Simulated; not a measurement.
## ScI3 monolayer: dipole of the cell against applied field, fitted and tested on a withheld row

System: ScI3 monolayer, 6 I and 2 Sc in the cell. Cell as run: a = 7.146, b = 7.146, c = 21.355 Å, angles 90.0, 90.0, 120.0°, 8 atoms. From the study “ScI3 monolayer in a perpendicular field”.

Method: plane-wave DFT, PBE-D3(BJ), built-in PAW; response to a field along the normal, atoms held. The program's warnings: xc potential rough in thin density. Semilocal functionals give gaps that are too small, and excitons are not included. The field series itself is without spin-orbit coupling.

The table, with one value held back:

```csv
applied field (V/Å),dipole of the cell (e·Å)
-0.2,-0.2624
-0.1,?
0,0.0000
0.1,0.1312
0.2,0.2624
0.35,0.4594
```

Q: What dipole of the cell should the row at applied field = -0.1 V/Å hold? Fit a suitable law to the other rows.

**Law.** In a weak field the induced dipole is proportional to the field, so the points should lie on a straight line whose intercept is the permanent dipole. In symbols, p = c0 + c1 F, with dipole of the cell in e·Å.

**Fit.** Least squares on 5 rows: the means are 0.09 for F and 0.11812 for the value; the sums about the means are Sxx = 0.172 and Sxy = 0.225716. So c1 = Sxy/Sxx = 1.3123 and c0 = 0.11812 − c1 × 0.09 = 1.2791e-5.

```csv
applied field (V/Å),computed,fit,computed − fit
-0.2,-0.2624,-0.26245,0.00005
0,0.0000,0.00001,-0.00001
0.1,0.1312,0.13124,-0.00004
0.2,0.2624,0.26247,-0.00007
0.35,0.4594,0.45932,0.00008
```

The slope, 1.31 e Å²/V, is the response of the cell; times 14.40 eV Å it is a polarisability volume α of 18.9 Å³. Over the cell's area of 44.22 Å², 4πα/A = 5.37 Å, which in a slab model is d (1 − 1/ε).

**Prediction.** At applied field = -0.1 V/Å the law predicts -0.13122 e·Å. The computed value is -0.1312 e·Å, within one unit of its last digit of the prediction. The row lies between fitted rows, so this is an interpolation. The miss is of the size of the rounding of the printed values.

Measured cost of this study's runs, whether or not they are used above (PBE-D3(BJ), ScI3, 8 atoms, k-mesh 6×6×1, cutoff 420 eV), all on 8 threads of Arm Neoverse V2, shared host:

| run | runs | wall time |
| --- | --- | --- |
| SCF, bands and DOS | 2 | 29 to 31 s each |
| SCF and bands | 4 | 24 s each |

[Logs are printed without paths, hosts, clocks, repeated set-up lines and the standing remarks that a program may print on its own settings, such as how far it seeks lower states.]

[Hosts, paths, dates, database ids (printed as entryN), source tags and the programs' standing remarks are cut or masked in the printed files.]

[Maps of the electrostatic potential energy from the program leave out the sawtooth potential of an applied field or a dipole correction, so their vacuum need not be flat; planar profiles and work functions include it.]
